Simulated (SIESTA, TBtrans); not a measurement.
# Transport through 9 atomic layers of InAs(001), As-terminated, between W(100) leads (relaxed at zero bias, lead layers held)

Which level of theory is enough for the transmission of 9 atomic layers of InAs(001), As-terminated, between W(100) leads (relaxed at zero bias, lead layers held)? The current runs along the third cell vector; the first and last atoms are layers of the leads.

Method: PBE, numerical atomic orbitals (DZP), PseudoDojo norm-conserving files converted to PSML; other levels are named step by step, in the first sound run; inputs show where later runs differ, in SIESTA 5.4.2 and TBtrans 5.4.2.

### Step 1. Set-up

The cell holds 35 atoms: 26 W, 5 As and 4 In. Cell: a = 4.497 Å, b = 4.497 Å, c = 34.785 Å, α = 90.0°, β = 90.0°, γ = 90.0°. Regions: left electrode layer, 8 atoms (8 W); scattering region, 19 atoms (10 W, 5 As and 4 In); right electrode layer, 8 atoms (8 W). The structure's axis is c.

### Step 2. Relaxation with the leads held

Contact distances set the coupling to the leads, so they are relaxed before any transport step; the lead layers are held so that they stay copies of the electrode cell.

RELAX.fdf reads:

```
SystemLabel RELAX
NumberOfAtoms 35
NumberOfSpecies 3
%block ChemicalSpeciesLabel
  1 74 W
  2 33 As
  3 49 In
%endblock ChemicalSpeciesLabel
LatticeConstant 1.0 Ang
%block LatticeVectors
  4.497199 0.000000 0.000000
  0.000000 4.497199 0.000000
  0.000000 0.000000 34.784923
%endblock LatticeVectors
AtomicCoordinatesFormat Ang
%block AtomicCoordinatesAndAtomicSpecies
  0.000000 0.000000 0.795000 1
  2.248600 2.248600 0.795000 1
  2.248600 0.000000 2.385000 1
  0.000000 2.248600 2.385000 1
  0.000000 0.000000 3.975000 1
  2.248600 2.248600 3.975000 1
  2.248600 0.000000 5.565000 1
  0.000000 2.248600 5.565000 1
  0.000000 0.000000 7.155000 1
  2.248600 2.248600 7.155000 1
  2.248600 0.000000 8.745000 1
  0.000000 2.248600 8.745000 1
  0.000000 0.000000 10.560461 2
  2.248600 0.000000 12.069711 3
  2.248600 2.248600 13.578961 2
  0.000000 2.248600 15.088211 3
  0.000000 0.000000 16.597461 2
  2.248600 0.000000 18.106711 3
  2.248600 2.248600 19.615961 2
  0.000000 2.248600 21.125211 3
  0.000000 0.000000 22.634461 2
  2.248600 0.000000 24.449923 1
  0.000000 2.248600 24.449923 1
  0.000000 0.000000 26.039923 1
  2.248600 2.248600 26.039923 1
  2.248600 0.000000 27.629923 1
  0.000000 2.248600 27.629923 1
  0.000000 0.000000 29.219923 1
  2.248600 2.248600 29.219923 1
  2.248600 0.000000 30.809923 1
  0.000000 2.248600 30.809923 1
  0.000000 0.000000 32.399923 1
  2.248600 2.248600 32.399923 1
  2.248600 0.000000 33.989923 1
  0.000000 2.248600 33.989923 1
%endblock AtomicCoordinatesAndAtomicSpecies
XC.Functional GGA
XC.Authors PBE
PAO.BasisSize DZP
PAO.EnergyShift 0.01 Ry
PAO.SplitNorm 0.15
Mesh.Cutoff 200 Ry
ElectronicTemperature 1200 K
Spin non-polarized
MaxSCFIterations 100
SCF.MustConverge false
SCF.DM.Tolerance 0.001
SCF.H.Tolerance 0.01 eV
SCF.Mixer.Method Pulay
SCF.Mixer.Weight 0.1
SCF.Mixer.History 8
WriteMullikenPop 1
%block kgrid.MonkhorstPack
  3 0 0 0.0
  0 3 0 0.0
  0 0 1 0.0
%endblock kgrid.MonkhorstPack
MD.TypeOfRun Broyden
MD.Steps 14
MD.MaxForceTol 0.1 eV/Ang
MD.MaxDispl 0.15 Ang
Geometry.Must.Converge false
WriteForces true
WriteMDXmol true
%block Geometry.Constraints
  atom [1 -- 8]
  atom [28 -- 35]
%endblock Geometry.Constraints
```

The run is started by

```sh
$ OMP_NUM_THREADS=1 mpirun -n 4 siesta RELAX.fdf > relax.out
```

Log:

```text
[set-up: chosen lines alone; mixer, timer, moment and ruler lines and repeats of a warning are left out throughout]
                           *  WELCOME TO SIESTA  *
reinit: Reading from file RELAX.fdf
reinit: System Label: RELAX
Semicore shell(s) with  8 electrons included in the valence for W
Semicore shell(s) with 10 electrons included in the valence for As
Semicore shell(s) with 10 electrons included in the valence for In
%block PAO.Basis                 # Define Basis set
# WARNING: This information might be incomplete!
W                     5                    # Species label, number of l-shells
 n=5   0   1                         # n, l, Nzeta
   2.777
   1.000
 n=6   0   2                         # n, l, Nzeta
   6.681      4.937
   1.000      1.000
 n=5   1   1                         # n, l, Nzeta
   3.293
   1.000
 n=6   1   1                         # n, l, Nzeta
   6.681
   1.000
 n=5   2   2                         # n, l, Nzeta
   5.647      3.913
   1.000      1.000
As                    4                    # Species label, number of l-shells
 n=4   0   2                         # n, l, Nzeta
   4.878      3.442
   1.000      1.000
 n=4   1   2                         # n, l, Nzeta
   6.330      4.543
   1.000      1.000
 n=3   2   1                         # n, l, Nzeta
   2.547
   1.000
 n=4   2   1                         # n, l, Nzeta
   6.330
   1.000
In                    4                    # Species label, number of l-shells
 n=5   0   2                         # n, l, Nzeta
   6.130      4.466
   1.000      1.000
 n=5   1   2                         # n, l, Nzeta
   8.345      6.217
   1.000      1.000
 n=4   2   1                         # n, l, Nzeta
   3.597
   1.000
 n=5   2   1                         # n, l, Nzeta
   8.345
   1.000
%endblock PAO.Basis
siesta: System type = bulk
initatomlists: Number of atoms, orbitals, and projectors:     35   656   994
redata: Spin configuration                          = none
redata: Mesh Cutoff                                 =   200.0000 Ry
redata: Max. number of SCF Iter                     =      100
Total number of electrons:   491.000000
siesta: k-grid: Number of k-points = 5
  [ 1 -- 8 ]
  [ 28 -- 35 ]
                        Begin Broyden opt. move =      0
Attempting to read DM from file... Failed...
InitMesh: MESH = 40 x 40 x 300 = 480000
InitMesh: Mesh cutoff (required, used) =   200.000   205.571 Ry
[...]
iscf     Eharris(eV)        E_KS(eV)     FreeEng(eV)     dDmax    Ef(eV) dHmax(eV)
   scf:    1   -74903.906236   -75173.547644   -75174.134615  1.136361 -2.396681 57.395003
   scf:    2   -16862.474985   -56612.428121   -56613.640434  2.564433 -3.904567829.987382
   scf:    3   -72246.323225   -75147.168386   -75147.637257  2.649559 -2.862284 76.305906
   scf:    4   -75314.492452   -75256.033794   -75256.571863  0.126976 -2.730828 35.193005
   scf:    5   -75292.955405   -75282.755306   -75283.387739  0.096863 -2.821153 12.700247
   scf:    6   -75280.972927   -75284.347487   -75284.990020  0.039810 -2.847270 10.945773
   scf:    7   -75290.017274   -75288.915450   -75289.576701  0.073066 -2.979377  4.722284
   scf:    8   -75291.675412   -75292.038265   -75292.668090  0.113108 -3.327470  3.996481
   scf:    9   -75290.347682   -75292.032000   -75292.703155  0.038240 -3.326175  5.528962
   scf:   10   -75291.938088   -75292.076409   -75292.756614  0.015429 -3.331147  5.538808
   scf:   11   -75289.239576   -75292.195310   -75292.841437  0.020105 -3.322762  5.200493
   scf:   12   -75292.782919   -75292.937660   -75293.605752  0.014393 -3.332596  0.512172
[... 127 or more further cycles, with the geometry moves between them ...]
   scf:   12   -75294.258542   -75294.258547   -75294.818281  0.000118 -3.245748  0.002702
SCF Convergence by DM+H criterion
max |DM_out - DM_in|         :     0.0001179827
max |H_out - H_in|      (eV) :     0.0027020648
SCF cycle converged after 12 iterations
[...]
siesta: E_KS(eV) =           -75294.2585
[...]
Max    0.197801    constrained
[...]
Begin Broyden opt. move =     10
[...]
InitMesh: MESH = 40 x 40 x 300 = 480000
InitMesh: Mesh cutoff (required, used) =   200.000   205.571 Ry
[...]
iscf     Eharris(eV)        E_KS(eV)     FreeEng(eV)     dDmax    Ef(eV) dHmax(eV)
   scf:    1   -75282.198785   -75290.382353   -75290.976268  0.034203 -3.223335 10.800952
   scf:    2   182177.480332    10350.621004    10349.976105  5.081857 -1.487571**********
   scf:    3   -75929.535269   -75282.258236   -75282.782006  5.077452 -3.288523 20.371014
   scf:    4   -75289.331303   -75292.573350   -75293.110935  0.057853 -3.285529  8.669730
   scf:    5   -75293.704196   -75294.186975   -75294.742060  0.032797 -3.250454  1.676883
   scf:    6   -75294.242601   -75294.248935   -75294.804780  0.007037 -3.247970  0.796164
   scf:    7   -75294.258713   -75294.254892   -75294.810606  0.001475 -3.246953  0.675643
   scf:    8   -75294.270615   -75294.263975   -75294.819538  0.001328 -3.245250  0.384064
   scf:    9   -75294.268795   -75294.268752   -75294.823898  0.001282 -3.243250  0.029974
   scf:   10   -75294.268849   -75294.268808   -75294.823926  0.000249 -3.243330  0.031352
   scf:   11   -75294.268677   -75294.268757   -75294.823960  0.000301 -3.243418  0.009598
SCF Convergence by DM+H criterion
max |DM_out - DM_in|         :     0.0003006367
max |H_out - H_in|      (eV) :     0.0095981631
SCF cycle converged after 11 iterations
[...]
siesta: E_KS(eV) =           -75294.2688
[...]
Max    0.094638    constrained
[...]
outcoor: Relaxed atomic coordinates (Ang):
[...]
siesta: Final energy (eV):
siesta:  Band Struct. =  -14512.028223
siesta:       Kinetic =   29266.717796
siesta:       Hartree =   81988.440438
siesta:         Edftu =       0.000000
siesta:       Eso     =       0.000000
siesta:    Ext. field =       0.000000
siesta:         Exch. =  -16035.202976
siesta:         Corr. =   -1087.121748
siesta:     Bulk bias =       0.000000
siesta:   Exch.-corr. =  -17122.324724
siesta:  Ion-electron = -196260.657156
siesta:       Ion-ion =   26833.554888
siesta:       Ekinion =       0.000000
siesta: D3 dispersion =       0.000000
siesta:         Total =  -75294.268757
siesta:         Fermi =      -3.243418
[...]
WARNING: BASIS_ENTHALPY and BASIS_HARRIS_ENTHALPY files are deprecated. They will be removed in future releases.
[...]
Job completed
Job completed
```

Elapsed: 9.9 min, on 4 MPI ranks of Arm Neoverse V1, shared host; peak memory 1.2 GiB.

Step by step:

| step | energy less that of the first step (eV) |
| --- | --- |
| 1 | 0.0000 |
| 2 | -0.2485 |
| 3 | -0.8714 |
| 4 | -1.1763 |
| 5 | -1.1924 |
| 6 | -1.2840 |
| 7 | -1.2354 |
| 8 | -1.2966 |
| 9 | -1.3081 |
| 10 | -1.3057 |

The atoms that moved most (Å):

| atom | dx | dy | dz | length |
| --- | --- | --- | --- | --- |
| As13 | 0.000 | 0.000 | -0.456 | 0.456 |
| As21 | 0.000 | 0.000 | 0.455 | 0.455 |
| W22 | 0.000 | 0.000 | 0.076 | 0.076 |
| W12 | 0.000 | 0.000 | -0.071 | 0.071 |
| W10 | 0.000 | 0.000 | 0.058 | 0.058 |
| W25 | 0.000 | 0.000 | -0.054 | 0.054 |
| In20 | 0.000 | 0.000 | 0.048 | 0.048 |
| In14 | 0.000 | 0.000 | -0.042 | 0.042 |

Final coordinates:

```cif
data_structure
_symmetry_space_group_name_H-M 'P 1'
_symmetry_Int_Tables_number 1
_cell_length_a 4.4972
_cell_length_b 4.4972
_cell_length_c 34.7849
_cell_angle_alpha 90.000
_cell_angle_beta 90.000
_cell_angle_gamma 90.000
_cell_volume 703.52
loop_
_atom_site_label
_atom_site_type_symbol
_atom_site_fract_x
_atom_site_fract_y
_atom_site_fract_z
_atom_site_occupancy
W1 W 0.00000 0.00000 0.02285 1
W2 W 0.50000 0.50000 0.02285 1
W3 W 0.50000 0.00000 0.06856 1
W4 W 0.00000 0.50000 0.06856 1
W5 W 0.00000 0.00000 0.11427 1
W6 W 0.50000 0.50000 0.11427 1
W7 W 0.50000 0.00000 0.15998 1
W8 W 0.00000 0.50000 0.15998 1
W9 W 0.00000 0.00000 0.20523 1
W10 W 0.50000 0.50000 0.20737 1
W11 W 0.50000 0.00000 0.25071 1
W12 W 0.00000 0.50000 0.24935 1
As13 As 0.00000 0.00000 0.29047 1
In14 In 0.50000 0.00000 0.34576 1
As15 As 0.50000 0.50000 0.39033 1
In16 In 0.00000 0.50000 0.43436 1
As17 As 0.00000 0.00000 0.47744 1
In18 In 0.50000 0.00000 0.52034 1
As19 As 0.50000 0.50000 0.56441 1
In20 In 0.00000 0.50000 0.60870 1
As21 As 0.00000 0.00000 0.66377 1
W22 W 0.50000 0.00000 0.70506 1
W23 W 0.00000 0.50000 0.70370 1
W24 W 0.00000 0.00000 0.74925 1
W25 W 0.50000 0.50000 0.74704 1
W26 W 0.50000 0.00000 0.79462 1
W27 W 0.00000 0.50000 0.79476 1
W28 W 0.00000 0.00000 0.84002 1
W29 W 0.50000 0.50000 0.84002 1
W30 W 0.50000 0.00000 0.88573 1
W31 W 0.00000 0.50000 0.88573 1
W32 W 0.00000 0.00000 0.93144 1
W33 W 0.50000 0.50000 0.93144 1
W34 W 0.50000 0.00000 0.97715 1
W35 W 0.00000 0.50000 0.97715 1
```

Numbers from this step:

| Property | Result |
| --- | --- |
| free energy | -75294.8240 eV |
| Fermi energy | -3.243 eV |
| orbitals | 656 |
| largest force component on a free atom | 0.09464 eV/Å |
| geometry steps | 11 |

The path lists 10 of the run's 11 geometries; the energy of the last one is missing from the table. From the first geometry to the last the energy changes by -1.32 eV.

### Step 3. The electrode

This step: PBE, numerical atomic orbitals (DZP), PseudoDojo norm-conserving files converted to PSML; periodic bulk run (SIESTA 5.4.2).

System of this step: principal layer of the lead. The cell holds 8 atoms: 8 W. Its edges and angles: a = 4.497 Å, b = 4.497 Å, c = 6.360 Å, α = 90.0°, β = 90.0°, γ = 90.0°. The structure's axis is c.

First the electrode alone: a periodic run of one principal layer, saved for the self-energies. Its Fermi level is the reference for all that follows.

ELEC.fdf reads:

```
SystemLabel ELEC
NumberOfAtoms 8
NumberOfSpecies 3
%block ChemicalSpeciesLabel
  1 74 W
  2 33 As
  3 49 In
%endblock ChemicalSpeciesLabel
LatticeConstant 1.0 Ang
%block LatticeVectors
  4.497199 0.000000 0.000000
  0.000000 4.497199 0.000000
  0.000000 0.000000 6.360000
%endblock LatticeVectors
AtomicCoordinatesFormat Ang
%block AtomicCoordinatesAndAtomicSpecies
  0.000000 0.000000 0.795000 1
  2.248600 2.248600 0.795000 1
  2.248600 0.000000 2.385000 1
  0.000000 2.248600 2.385000 1
  0.000000 0.000000 3.975000 1
  2.248600 2.248600 3.975000 1
  2.248600 0.000000 5.565000 1
  0.000000 2.248600 5.565000 1
%endblock AtomicCoordinatesAndAtomicSpecies
XC.Functional GGA
XC.Authors PBE
PAO.BasisSize DZP
PAO.EnergyShift 0.01 Ry
PAO.SplitNorm 0.15
Mesh.Cutoff 300 Ry
ElectronicTemperature 300 K
Spin non-polarized
MaxSCFIterations 200
SCF.MustConverge true
SCF.DM.Tolerance 0.0001
SCF.H.Tolerance 0.001 eV
SCF.Mixer.Method Pulay
SCF.Mixer.Weight 0.05
SCF.Mixer.History 10
WriteMullikenPop 1
%block kgrid.MonkhorstPack
  6 0 0 0.0
  0 6 0 0.0
  0 0 16 0.0
%endblock kgrid.MonkhorstPack
Diag.ParallelOverK true
TS.HS.Save true
TS.DE.Save true
```

The run is started by

```sh
$ OMP_NUM_THREADS=1 mpirun -n 4 siesta ELEC.fdf > periodic.lead.out
```

Log:

```text
[set-up: chosen lines alone; mixer, timer, moment and ruler lines and repeats of a warning are left out throughout]
                           *  WELCOME TO SIESTA  *
reinit: Reading from file ELEC.fdf
reinit: System Label: ELEC
Semicore shell(s) with  8 electrons included in the valence for W
Semicore shell(s) with 10 electrons included in the valence for As
Semicore shell(s) with 10 electrons included in the valence for In
%block PAO.Basis                 # Define Basis set
# WARNING: This information might be incomplete!
W                     5                    # Species label, number of l-shells
 n=5   0   1                         # n, l, Nzeta
   2.777
   1.000
 n=6   0   2                         # n, l, Nzeta
   6.681      4.937
   1.000      1.000
 n=5   1   1                         # n, l, Nzeta
   3.293
   1.000
 n=6   1   1                         # n, l, Nzeta
   6.681
   1.000
 n=5   2   2                         # n, l, Nzeta
   5.647      3.913
   1.000      1.000
As                    4                    # Species label, number of l-shells
 n=4   0   2                         # n, l, Nzeta
   4.878      3.442
   1.000      1.000
 n=4   1   2                         # n, l, Nzeta
   6.330      4.543
   1.000      1.000
 n=3   2   1                         # n, l, Nzeta
   2.547
   1.000
 n=4   2   1                         # n, l, Nzeta
   6.330
   1.000
In                    4                    # Species label, number of l-shells
 n=5   0   2                         # n, l, Nzeta
   6.130      4.466
   1.000      1.000
 n=5   1   2                         # n, l, Nzeta
   8.345      6.217
   1.000      1.000
 n=4   2   1                         # n, l, Nzeta
   3.597
   1.000
 n=5   2   1                         # n, l, Nzeta
   8.345
   1.000
%endblock PAO.Basis
siesta: System type = bulk
initatomlists: Number of atoms, orbitals, and projectors:      8   152   256
redata: Spin configuration                          = none
redata: Mesh Cutoff                                 =   300.0000 Ry
redata: Max. number of SCF Iter                     =      200
Total number of electrons:   112.000000
siesta: k-grid: Number of k-points = 312
Attempting to read DM from file... Failed...
InitMesh: MESH = 48 x 48 x 72 = 165888
InitMesh: Mesh cutoff (required, used) =   300.000   314.848 Ry
[...]
iscf     Eharris(eV)        E_KS(eV)     FreeEng(eV)     dDmax    Ef(eV) dHmax(eV)
   scf:    1   -16476.007935   -16500.896190   -16500.900417  1.044238 -1.955937  5.315237
   scf:    2   -16502.315312   -16501.611034   -16501.615949  0.023557 -2.026431  4.903682
   scf:    3   -16508.234701   -16505.693063   -16505.698401  0.251295 -2.965513  0.025599
   scf:    4   -16505.693938   -16505.694057   -16505.699251  0.006399 -2.942671  0.096520
   scf:    5   -16505.695919   -16505.695063   -16505.700224  0.009257 -2.963990  0.009950
   scf:    6   -16505.695061   -16505.695062   -16505.700224  0.000090 -2.963917  0.010441
   scf:    7   -16505.695079   -16505.695072   -16505.700236  0.000881 -2.967606  0.000272
mix: Pulay -- inversion failed, > SVD [rank/size] 3 / 6
   scf:    8   -16505.695073   -16505.695073   -16505.700236  0.000011 -2.967560  0.000140
SCF Convergence by DM+H criterion
max |DM_out - DM_in|         :     0.0000114353
max |H_out - H_in|      (eV) :     0.0001398775
SCF cycle converged after 8 iterations
[...]
siesta: E_KS(eV) =           -16505.6951
[...]
Max    0.000010    constrained
[...]
siesta: Final energy (eV):
siesta:  Band Struct. =   -3528.799060
siesta:       Kinetic =    4407.123558
siesta:       Hartree =    1755.993814
siesta:         Edftu =       0.000000
siesta:       Eso     =       0.000000
siesta:    Ext. field =       0.000000
siesta:         Exch. =   -3359.629701
siesta:         Corr. =    -244.122887
siesta:     Bulk bias =       0.000000
siesta:   Exch.-corr. =   -3603.752589
siesta:  Ion-electron =   -8968.692188
siesta:       Ion-ion =  -10096.367668
siesta:       Ekinion =       0.000000
siesta: D3 dispersion =       0.000000
siesta:         Total =  -16505.695073
siesta:         Fermi =      -2.967560
[...]
WARNING: BASIS_ENTHALPY and BASIS_HARRIS_ENTHALPY files are deprecated. They will be removed in future releases.
[...]
Mulliken Atomic Populations:
Atom #   charge [q] valence [e]  Species
     1     0.000002   13.999998  W
     2    -0.000002   14.000002  W
     3     0.000000   14.000000  W
     4     0.000000   14.000000  W
     5     0.000002   13.999998  W
     6    -0.000002   14.000002  W
     7     0.000000   14.000000  W
     8     0.000000   14.000000  W
--------------------
 Total     0.000000
[...]
Job completed
Job completed
```

Wall time 25 s (4 MPI ranks); peak memory 0.88 GiB.

Numbers from this step:

| Item | Value |
| --- | --- |
| free energy | -16505.7002 eV |
| Fermi energy | -2.968 eV |
| orbitals | 152 |
| largest coupling past the next principal layer | 0 eV |

SIESTA lists orbital radii in bohr. The longest on the lead's atoms, 6.68 bohr, is 3.54 Å, so two such orbitals overlap up to 7.07 Å; the nearest atoms of layers two apart are 8.26 Å apart. The projectors of the pseudopotentials let the Hamiltonian reach a little farther than the overlap.

The open system couples each principal layer to its neighbours alone. The stored Hamiltonian has no element past the next layer.

(Part 1 of 3 ends here.)

[Logs are printed without paths, hosts, clocks, repeated set-up lines and the standing remarks that a program may print on its own settings, such as how far it seeks lower states.]

[Hosts, paths, dates, database ids (printed as entryN), source tags and the programs' standing remarks are cut or masked in the printed files.]

[The hand estimate by Mott's formula is printed only where it lies within 25 % of the full integral.]
